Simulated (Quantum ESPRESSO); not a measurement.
**NiS: the choice of smearing**

How much do the magnetic results of NiS hang on the smearing?

Program: Quantum ESPRESSO 7.5. Level of theory: PBEsol with U = 6 eV on Ni d (ortho-atomic projectors); plane waves with GBRV 1.5 PBEsol potentials, no spin-orbit coupling (settings of the first rung). Results are calculated unless marked as measured.

The database entry behind the starting cell differs from later determinations by our own check (about 0.4 % short), so it need not match the best structure at ambient conditions.

**1. Starting point**

The structure is hexagonal, space group P6_3/mmc (No. 194). The conventional cell has a = 3.425 Å, b = 3.425 Å, c = 5.340 Å, α = 90.00°, β = 90.00°, γ = 120.00°. Nearest to Ni lie 6 S at 2.39 Å and 2 Ni at 2.67 Å. Nearest to S lie 6 Ni at 2.39 Å. Farther neighbours and most contacts between anions are not listed.

The cell comes from the Crystallography Open Database.

**2. Rung 1, start ferro ++**

Contents of pw.in:

```
&CONTROL
  calculation = 'scf'
  prefix = 'pwscf'
  outdir = './tmp'
  pseudo_dir = './pseudo'
  disk_io = 'nowf'
/
&SYSTEM
  ibrav = 0
  nat = 4
  ntyp = 2
  ecutwfc = 40
  ecutrho = 280
  nbnd = 35
  occupations = 'smearing'
  smearing = 'fd'
  degauss = 0.02204959
  nspin = 2
  starting_magnetization(1) = 0.1111
  starting_magnetization(2) = 0
/
&ELECTRONS
  conv_thr = 8d-09
  electron_maxstep = 150
  mixing_beta = 0.3
/
ATOMIC_SPECIES
Ni     58.6934 ni_pbesol_v1.4.uspp.F.UPF
S      32.0600 s_pbesol_v1.4.uspp.F.UPF
CELL_PARAMETERS angstrom
   3.4250000000    0.0000000000    0.0000000000
  -1.7125000000    2.9661370080    0.0000000000
   0.0000000000    0.0000000000    5.3400000000
ATOMIC_POSITIONS crystal
Ni      0.0000000000    0.0000000000    0.0000000000
Ni      0.0000000000    0.0000000000    0.5000000000
S       0.3333333333    0.6666666667    0.2500000000
S       0.6666666667    0.3333333333    0.7500000000
K_POINTS automatic
8 8 4 0 0 0
HUBBARD {ortho-atomic}
U Ni-3d 6.0000
```

The run is started by

```console
> OMP_NUM_THREADS=1 mpirun -n 2 pw.x -nk 2 -in pw.in > pw.out
```

The program printed:

```text
Program PWSCF v.7.5 starts

     Message from routine setup:
     using ibrav=0 with symmetry is DISCOURAGED, use correct ibrav instead

     K-points division:     npool     =       2
     Subspace diagonalization in iterative solution of the eigenvalue problem:

     bravais-lattice index     =            0
     lattice parameter (alat)  =       6.4723  a.u.
     unit-cell volume          =     366.0915 (a.u.)^3
     number of atoms/cell      =            4
     number of atomic types    =            2
     number of electrons       =        48.00
     number of Kohn-Sham states=           35
     kinetic-energy cutoff     =      40.0000  Ry
     charge density cutoff     =     280.0000  Ry
     scf convergence threshold =      8.0E-09
     mixing beta               =       0.3000
     number of iterations used =            8  plain     mixing
     Exchange-correlation= SLA  PW   PSX  PSC
                           (   1   4  10   8   0   0   0)
     Hubbard projectors: ortho-atomic
     Hubbard parameters of DFT+U (Dudarev formulation) in eV:
     U(Ni-3d) =  6.0000

     Internal variables: lda_plus_u =T, lda_plus_u_kind = 0

     Internal variables: orbital_resolved =F, hub_pot_fix =F, apply_U = F

     celldm(1)=   6.472312  celldm(2)=   0.000000  celldm(3)=   0.000000
     celldm(4)=   0.000000  celldm(5)=   0.000000  celldm(6)=   0.000000

     crystal axes: (cart. coord. in units of alat)
               a(1) = (   1.000000   0.000000   0.000000 )
               a(2) = (  -0.500000   0.866025   0.000000 )
               a(3) = (   0.000000   0.000000   1.559124 )

     reciprocal axes: (cart. coord. in units 2 pi/alat)
               b(1) = (  1.000000  0.577350 -0.000000 )
               b(2) = (  0.000000  1.154701  0.000000 )
               b(3) = (  0.000000 -0.000000  0.641386 )

     PseudoPot. # 1 for Ni read from file:
     ni_pbesol_v1.4.uspp.F.UPF
     Pseudo is Ultrasoft + core correction, Zval = 18.0

     PseudoPot. # 2 for S  read from file:
     s_pbesol_v1.4.uspp.F.UPF
     Pseudo is Ultrasoft + core correction, Zval =  6.0

     atomic species   valence    mass     pseudopotential
     Ni               18.00    58.69340     Ni( 1.00)
     S                 6.00    32.06000     S ( 1.00)

     Starting magnetic structure
     atomic species   magnetization
     Ni              0.111
     S               0.000

     24 Sym. Ops., with inversion, found (12 have fractional translation)

   Cartesian axes

     site n.     atom                  positions (alat units)
         1        Ni     tau(   1) = (   0.0000000   0.0000000   0.0000000  )
         2        Ni     tau(   2) = (   0.0000000   0.0000000   0.7795620  )
         3        S      tau(   3) = (  -0.0000000   0.5773503   0.3897810  )
         4        S      tau(   4) = (   0.5000000   0.2886751   1.1693431  )

     number of k points=    30  Fermi-Dirac smearing, width (Ry)=  0.0220
                       cart. coord. in units 2pi/alat
        k(    1) = (   0.0000000   0.0000000   0.0000000), wk =   0.0039062
        k(    2) = (   0.0000000   0.0000000   0.1603464), wk =   0.0078125
        k(    3) = (   0.0000000   0.0000000  -0.3206929), wk =   0.0039062
        k(    4) = (   0.0000000   0.1443376   0.0000000), wk =   0.0234375
        k(    5) = (   0.0000000   0.1443376   0.1603464), wk =   0.0468750
        [... 25 further k-points ...]

     Dense  grid:    28913 G-vectors     FFT dimensions: (  36,  36,  54)

     Smooth grid:    12431 G-vectors     FFT dimensions: (  27,  27,  48)

     Check: negative core charge=   -0.000010
     Generating pointlists ...
     new r_m :   0.2874 (alat units)  1.8598 (a.u.) for type    1
     new r_m :   0.2874 (alat units)  1.8598 (a.u.) for type    2

     Initial potential from superposition of free atoms

     starting charge      43.9999, renormalised to      48.0000

     STARTING HUBBARD OCCUPATIONS:

     =================== HUBBARD OCCUPATIONS ===================
     ------------------------ ATOM    1 ------------------------
     Tr[ns(  1)] (up, down, total) =   5.00000  3.00000  8.00000
     Atomic magnetic moment for atom   1 =   2.00000
     [... lines left out ...]
     ------------------------ ATOM    2 ------------------------
     Tr[ns(  2)] (up, down, total) =   5.00000  3.00000  8.00000
     Atomic magnetic moment for atom   2 =   2.00000
     [... lines left out ...]
     Number of occupied Hubbard levels =   16.0000

     Atomic wfc used for Hubbard projectors are orthogonalized

     Starting wfcs are   34 randomized atomic wfcs +    1 random wfcs

     Self-consistent Calculation

     iteration #  1     ecut=    40.00 Ry     beta= 0.30
     Davidson diagonalization with overlap
     ethr =  1.00E-02,  avg # of iterations =  6.1

     =================== HUBBARD OCCUPATIONS ===================
     ------------------------ ATOM    1 ------------------------
     Tr[ns(  1)] (up, down, total) =   1.34660  0.58802  1.93462
     Atomic magnetic moment for atom   1 =   0.75859
     [... lines left out ...]
     ------------------------ ATOM    2 ------------------------
     Tr[ns(  2)] (up, down, total) =   1.34660  0.58802  1.93462
     Atomic magnetic moment for atom   2 =   0.75859
     [... lines left out ...]
     Number of occupied Hubbard levels =    3.8692

     total energy              =    -705.51799198 Ry
     estimated scf accuracy    <      90.71257353 Ry

     total magnetization       =     1.42 Bohr mag/cell
     absolute magnetization    =     1.78 Bohr mag/cell

     iteration #  2     ecut=    40.00 Ry     beta= 0.30
     Davidson diagonalization with overlap
     ethr =  1.00E-02,  avg # of iterations =  3.0

     total energy              =    -731.65418721 Ry
     estimated scf accuracy    <      33.28959307 Ry

     total magnetization       =     0.14 Bohr mag/cell
     absolute magnetization    =     0.17 Bohr mag/cell

     [... further iterations left out ...]

     iteration # 33     ecut=    40.00 Ry     beta= 0.30
     Davidson diagonalization with overlap
     ethr =  3.06E-10,  avg # of iterations =  2.7

     total energy              =    -733.92084536 Ry
     estimated scf accuracy    <       0.00000002 Ry

     total magnetization       =     3.29 Bohr mag/cell
     absolute magnetization    =     3.31 Bohr mag/cell

     iteration # 34     ecut=    40.00 Ry     beta= 0.30
     Davidson diagonalization with overlap
     ethr =  4.93E-11,  avg # of iterations =  2.0

     Magnetic moment per site  (integrated on atomic sphere of radius R)
     atom   1 (R=0.287)  charge= 16.3689  magn=  1.3730
     atom   2 (R=0.287)  charge= 16.3689  magn=  1.3730
     atom   3 (R=0.287)  charge=  4.1058  magn=  0.1903
     atom   4 (R=0.287)  charge=  4.1058  magn=  0.1903

     End of self-consistent calculation

     =================== HUBBARD OCCUPATIONS ===================
     ------------------------ ATOM    1 ------------------------
     Tr[ns(  1)] (up, down, total) =   4.90752  3.56552  8.47304
     Atomic magnetic moment for atom   1 =   1.34199
     [... lines left out ...]
     ------------------------ ATOM    2 ------------------------
     Tr[ns(  2)] (up, down, total) =   4.90752  3.56552  8.47304
     Atomic magnetic moment for atom   2 =   1.34199
     [... lines left out ...]
     Number of occupied Hubbard levels =   16.9461

     [... lines left out ...]
     the Fermi energy is    12.7120 ev

!    total energy              =    -733.92084538 Ry
     estimated scf accuracy    <          6.5E-09 Ry
     smearing contrib. (-TS)   =      -0.03435465 Ry
     internal energy E=F+TS    =    -733.88649074 Ry

     The total energy is F=E-TS. E is the sum of the following terms:
     one-electron contribution =    -517.62900822 Ry
     hartree contribution      =     283.30784102 Ry
     xc contribution           =     -87.42846029 Ry
     ewald contribution        =    -412.40287979 Ry
     Hubbard energy            =       0.26601654 Ry

     total magnetization       =     3.29 Bohr mag/cell
     absolute magnetization    =     3.31 Bohr mag/cell

     convergence has been achieved in  34 iterations

=------------------------------------------------------------------------------=
   JOB DONE.
=------------------------------------------------------------------------------=
```

Wall time 3.4 min (2 MPI ranks of Intel Xeon Platinum 8259CL at 2.50GHz (Skylake/Cascade Lake), shared host); peak memory 0.3 GiB.

Spin moment in the atom's sphere by atom:

| atom | spin moment in the atom's sphere (μB) |
| --- | --- |
| Ni1 | 1.37 |
| Ni2 | 1.37 |
| S3 | 0.19 |
| S4 | 0.19 |

Read from the output:

```yaml
magnetization: 3.29 μB
final_state: ferromagnetic
```

**3. Rung 1, start antiferro +-**

Contents of pw.in:

```
&CONTROL
  calculation = 'scf'
  prefix = 'pwscf'
  outdir = './tmp'
  pseudo_dir = './pseudo'
  disk_io = 'nowf'
/
&SYSTEM
  ibrav = 0
  nat = 4
  ntyp = 3
  ecutwfc = 40
  ecutrho = 280
  nbnd = 33
  occupations = 'smearing'
  smearing = 'fd'
  degauss = 0.02204959
  nspin = 2
  starting_magnetization(1) = 0.1111
  starting_magnetization(2) = -0.1111
  starting_magnetization(3) = 0
/
&ELECTRONS
  conv_thr = 8d-09
  electron_maxstep = 150
  mixing_beta = 0.3
/
ATOMIC_SPECIES
Ni1    58.6934 ni_pbesol_v1.4.uspp.F.UPF
Ni2    58.6934 ni_pbesol_v1.4.uspp.F.UPF
S      32.0600 s_pbesol_v1.4.uspp.F.UPF
CELL_PARAMETERS angstrom
   3.4250000000    0.0000000000    0.0000000000
  -1.7125000000    2.9661370080    0.0000000000
   0.0000000000    0.0000000000    5.3400000000
ATOMIC_POSITIONS crystal
Ni1     0.0000000000    0.0000000000    0.0000000000
Ni2     0.0000000000    0.0000000000    0.5000000000
S       0.3333333333    0.6666666667    0.2500000000
S       0.6666666667    0.3333333333    0.7500000000
K_POINTS automatic
8 8 4 0 0 0
HUBBARD {ortho-atomic}
U Ni1-3d 6.0000
U Ni2-3d 6.0000
```

The program printed:

```text
     [... lines left out ...]
Program PWSCF v.7.5 starts
     [... lines left out ...]
     number of atoms/cell      =            4
     [... lines left out ...]
     number of electrons       =        48.00
     number of Kohn-Sham states=           33
     kinetic-energy cutoff     =      40.0000  Ry
     charge density cutoff     =     280.0000  Ry
     scf convergence threshold =      8.0E-09
     [... lines left out ...]
     12 Sym. Ops., with inversion, found
     [... lines left out ...]
     number of k points=    35  Fermi-Dirac smearing, width (Ry)=  0.0220
     [... lines left out ...]
     iteration # 22     ecut=    40.00 Ry     beta= 0.30
     [... lines left out ...]
     Magnetic moment per site  (integrated on atomic sphere of radius R)
     atom   1 (R=0.287)  charge= 16.3770  magn=  1.3171
     atom   2 (R=0.287)  charge= 16.3769  magn= -1.3171
     atom   3 (R=0.287)  charge=  4.1019  magn= -0.0000
     atom   4 (R=0.287)  charge=  4.1019  magn= -0.0000
     [... lines left out ...]
     Tr[ns(  1)] (up, down, total) =   4.90735  3.58588  8.49323
     [... lines left out ...]
     Tr[ns(  2)] (up, down, total) =   3.58587  4.90735  8.49322
     [... lines left out ...]
     the Fermi energy is    12.7474 ev
!    total energy              =    -733.94985833 Ry
     estimated scf accuracy    <          1.8E-09 Ry
     smearing contrib. (-TS)   =      -0.01438657 Ry
     [... lines left out ...]
     total magnetization       =    -0.00 Bohr mag/cell
     absolute magnetization    =     2.98 Bohr mag/cell
     convergence has been achieved in  22 iterations
```

Run time: 2.3 min. Hardware: 2 MPI ranks; peak memory 0.31 GiB; 4.6 min of CPU time.

Spin moment in the atom's sphere by atom:

| atom | spin moment in the atom's sphere (μB) |
| --- | --- |
| Ni1 | 1.32 |
| Ni2 | -1.32 |
| S3 | 0.00 |
| S4 | 0.00 |

This step gave:

```yaml
magnetization: 0 μB
final_state: antiferromagnetic
```

**4. Rung 2, start ferro ++**

Contents of pw.in:

```
&CONTROL
  calculation = 'scf'
  prefix = 'pwscf'
  outdir = './tmp'
  pseudo_dir = './pseudo'
  disk_io = 'nowf'
/
&SYSTEM
  ibrav = 0
  nat = 4
  ntyp = 2
  ecutwfc = 40
  ecutrho = 280
  nbnd = 35
  occupations = 'smearing'
  smearing = 'fd'
  degauss = 0.00734986
  nspin = 2
  starting_magnetization(1) = 0.1111
  starting_magnetization(2) = 0
/
&ELECTRONS
  conv_thr = 8d-09
  electron_maxstep = 150
  mixing_beta = 0.3
/
ATOMIC_SPECIES
Ni     58.6934 ni_pbesol_v1.4.uspp.F.UPF
S      32.0600 s_pbesol_v1.4.uspp.F.UPF
CELL_PARAMETERS angstrom
   3.4250000000    0.0000000000    0.0000000000
  -1.7125000000    2.9661370080    0.0000000000
   0.0000000000    0.0000000000    5.3400000000
ATOMIC_POSITIONS crystal
Ni      0.0000000000    0.0000000000    0.0000000000
Ni      0.0000000000    0.0000000000    0.5000000000
S       0.3333333333    0.6666666667    0.2500000000
S       0.6666666667    0.3333333333    0.7500000000
K_POINTS automatic
8 8 4 0 0 0
HUBBARD {ortho-atomic}
U Ni-3d 6.0000
```

The program printed:

```text
     [... lines left out ...]
Program PWSCF v.7.5 starts
     [... lines left out ...]
     number of atoms/cell      =            4
     [... lines left out ...]
     number of electrons       =        48.00
     number of Kohn-Sham states=           35
     kinetic-energy cutoff     =      40.0000  Ry
     charge density cutoff     =     280.0000  Ry
     scf convergence threshold =      8.0E-09
     [... lines left out ...]
     24 Sym. Ops., with inversion, found (12 have fractional translation)
     [... lines left out ...]
     number of k points=    30  Fermi-Dirac smearing, width (Ry)=  0.0073
     [... lines left out ...]
     iteration # 38     ecut=    40.00 Ry     beta= 0.30
     [... lines left out ...]
     Magnetic moment per site  (integrated on atomic sphere of radius R)
     atom   1 (R=0.287)  charge= 16.3339  magn=  1.4996
     atom   2 (R=0.287)  charge= 16.3339  magn=  1.4996
     atom   3 (R=0.287)  charge=  4.1286  magn=  0.2610
     atom   4 (R=0.287)  charge=  4.1286  magn=  0.2610
     [... lines left out ...]
     Tr[ns(  1)] (up, down, total) =   4.93450  3.47224  8.40674
     [... lines left out ...]
     Tr[ns(  2)] (up, down, total) =   4.93450  3.47224  8.40674
     [... lines left out ...]
     the Fermi energy is    12.7481 ev
!    total energy              =    -733.90651599 Ry
     estimated scf accuracy    <          5.9E-09 Ry
     smearing contrib. (-TS)   =      -0.00300314 Ry
     [... lines left out ...]
     total magnetization       =     3.75 Bohr mag/cell
     absolute magnetization    =     3.77 Bohr mag/cell
     convergence has been achieved in  38 iterations
```

Wall time 3.4 min (2 MPI ranks); peak memory 0.3 GiB; 6.9 min of CPU time.

Numbers from this step:

```
magnetization  : 3.752 μB
final state    : ferromagnetic
largest moment : 1.500 μB
```

**5. Rung 2, start antiferro +-**

Contents of pw.in:

```
&CONTROL
  calculation = 'scf'
  prefix = 'pwscf'
  outdir = './tmp'
  pseudo_dir = './pseudo'
  disk_io = 'nowf'
/
&SYSTEM
  ibrav = 0
  nat = 4
  ntyp = 3
  ecutwfc = 40
  ecutrho = 280
  nbnd = 33
  occupations = 'smearing'
  smearing = 'fd'
  degauss = 0.00734986
  nspin = 2
  starting_magnetization(1) = 0.1111
  starting_magnetization(2) = -0.1111
  starting_magnetization(3) = 0
/
&ELECTRONS
  conv_thr = 8d-09
  electron_maxstep = 150
  mixing_beta = 0.3
/
ATOMIC_SPECIES
Ni1    58.6934 ni_pbesol_v1.4.uspp.F.UPF
Ni2    58.6934 ni_pbesol_v1.4.uspp.F.UPF
S      32.0600 s_pbesol_v1.4.uspp.F.UPF
CELL_PARAMETERS angstrom
   3.4250000000    0.0000000000    0.0000000000
  -1.7125000000    2.9661370080    0.0000000000
   0.0000000000    0.0000000000    5.3400000000
ATOMIC_POSITIONS crystal
Ni1     0.0000000000    0.0000000000    0.0000000000
Ni2     0.0000000000    0.0000000000    0.5000000000
S       0.3333333333    0.6666666667    0.2500000000
S       0.6666666667    0.3333333333    0.7500000000
K_POINTS automatic
8 8 4 0 0 0
HUBBARD {ortho-atomic}
U Ni1-3d 6.0000
U Ni2-3d 6.0000
```

The program printed:

```text
     [... lines left out ...]
Program PWSCF v.7.5 starts
     [... lines left out ...]
     number of atoms/cell      =            4
     [... lines left out ...]
     number of electrons       =        48.00
     number of Kohn-Sham states=           33
     kinetic-energy cutoff     =      40.0000  Ry
     charge density cutoff     =     280.0000  Ry
     scf convergence threshold =      8.0E-09
     [... lines left out ...]
     12 Sym. Ops., with inversion, found
     [... lines left out ...]
     number of k points=    35  Fermi-Dirac smearing, width (Ry)=  0.0073
     [... lines left out ...]
     iteration # 23     ecut=    40.00 Ry     beta= 0.30
     [... lines left out ...]
     Magnetic moment per site  (integrated on atomic sphere of radius R)
     atom   1 (R=0.287)  charge= 16.3672  magn=  1.3486
     atom   2 (R=0.287)  charge= 16.3672  magn= -1.3486
     atom   3 (R=0.287)  charge=  4.1088  magn=  0.0000
     atom   4 (R=0.287)  charge=  4.1088  magn=  0.0000
     [... lines left out ...]
     Tr[ns(  1)] (up, down, total) =   4.91447  3.56127  8.47574
     [... lines left out ...]
     Tr[ns(  2)] (up, down, total) =   3.56126  4.91448  8.47573
     [... lines left out ...]
     the Fermi energy is    12.8834 ev
!    total energy              =    -733.94634438 Ry
     estimated scf accuracy    <          2.7E-09 Ry
     smearing contrib. (-TS)   =      -0.00006268 Ry
     [... lines left out ...]
     total magnetization       =    -0.00 Bohr mag/cell
     absolute magnetization    =     3.06 Bohr mag/cell
     convergence has been achieved in  23 iterations
```

Elapsed: 1.9 min, on 2 MPI ranks; peak memory 0.31 GiB; 3.8 min of CPU time.

Read from the output:

```
magnetization  : 0 μB
final state    : antiferromagnetic
largest moment : 1.349 μB
```

(Part 1 of 3 ends here.)

[Logs and program files are shortened in this print: banners, set-up blocks, solver, clock and traceback lines can be left out without a mark of their own.]

[Logs are printed without paths, hosts, clocks, repeated set-up lines and the standing remarks that a program may print on its own settings, such as how far it seeks lower states.]

[Hosts, paths, dates, database ids (printed as entryN), source tags and the programs' standing remarks are cut or masked in the printed files.]

[Where a cell is said to come from a database of computed structures, the database is the Materials Project.]
